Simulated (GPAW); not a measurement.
MgBr2 (2H monolayer), treated twice.

The cell holds 3 atoms: 1 Mg and 2 Br. Cell: a = 3.776 Å, b = 3.776 Å, c = 14.300 Å, α = 90.0°, β = 90.0°, γ = 120.0°. Vacuum lies along c.

```
Mg Br
1.0
     3.77599    0.00000    0.00000
    -1.88799    3.27010    0.00000
     0.00000    0.00000   14.30000
Mg Br
1 2
Direct
  0.33333 0.66667 0.50000
  0.66667 0.33333 0.61695
  0.66667 0.33333 0.38305
```

The structure was relaxed with PBE. The runs that relaxed it are not among those shown.

The first (GPAW, one-shot HSE06 on PBE, PAW, 9×9×1 mesh, static) moved the gap on the mesh from 3.76 eV to 4.85 eV.

Q: What gap does the second give (GPAW, G0W0 on PBE, extrapolated in the cutoff, PAW, 9×9×1 mesh, screening to 80 eV, full frequency, Hilbert transform)?

6.57 eV, that is +1.72 eV from the first. The hybrid holds a fixed share of exchange, while G0W0 computes the screening of this system.

These stock PAW sets were not made for GW; the filled d or f shell of Br lies in the frozen core, which bears on start and correction.

In the G0W0, extrapolated in the cutoff run levels were corrected at 1 k point alone, so a gap called «on the mesh» is the least over those, and an edge elsewhere would be missed.

Measured cost of this study's runs, whether or not they are used above (GPAW, MgBr2, 3 atoms, k-mesh 9×9×1, cutoff 450 eV), all on 8 MPI ranks of Arm Neoverse V2, shared host:

| run | level | bands | screening cutoff | frequencies | wall time |
| --- | --- | --- | --- | --- | --- |
| SCF | PBE | – | – | – | 5.5 s |
| states at fixed density | PBE | 296 | – | – | 1.7 min |
| hybrid levels | HSE06 on PBE | – | – | – | 3 s |
| G0W0 | PBE | – | 80 eV | full frequency | 5.6 min |

Each time is that of one step. Some steps read the files of earlier runs, which need not all be listed here.

[Paths, hosts, dates, memory and timing lines, banners, echoed tables and standing remarks are left out of the program output.]

[Logs are printed without paths, hosts, clocks, repeated set-up lines and the standing remarks that a program may print on its own settings, such as how far it seeks lower states.]

[Runs of the session that timed out or met a known fault of the program may be left out.]

[Hosts, paths, dates, database ids (printed as entryN), source tags and the programs' standing remarks are cut or masked in the printed files.]
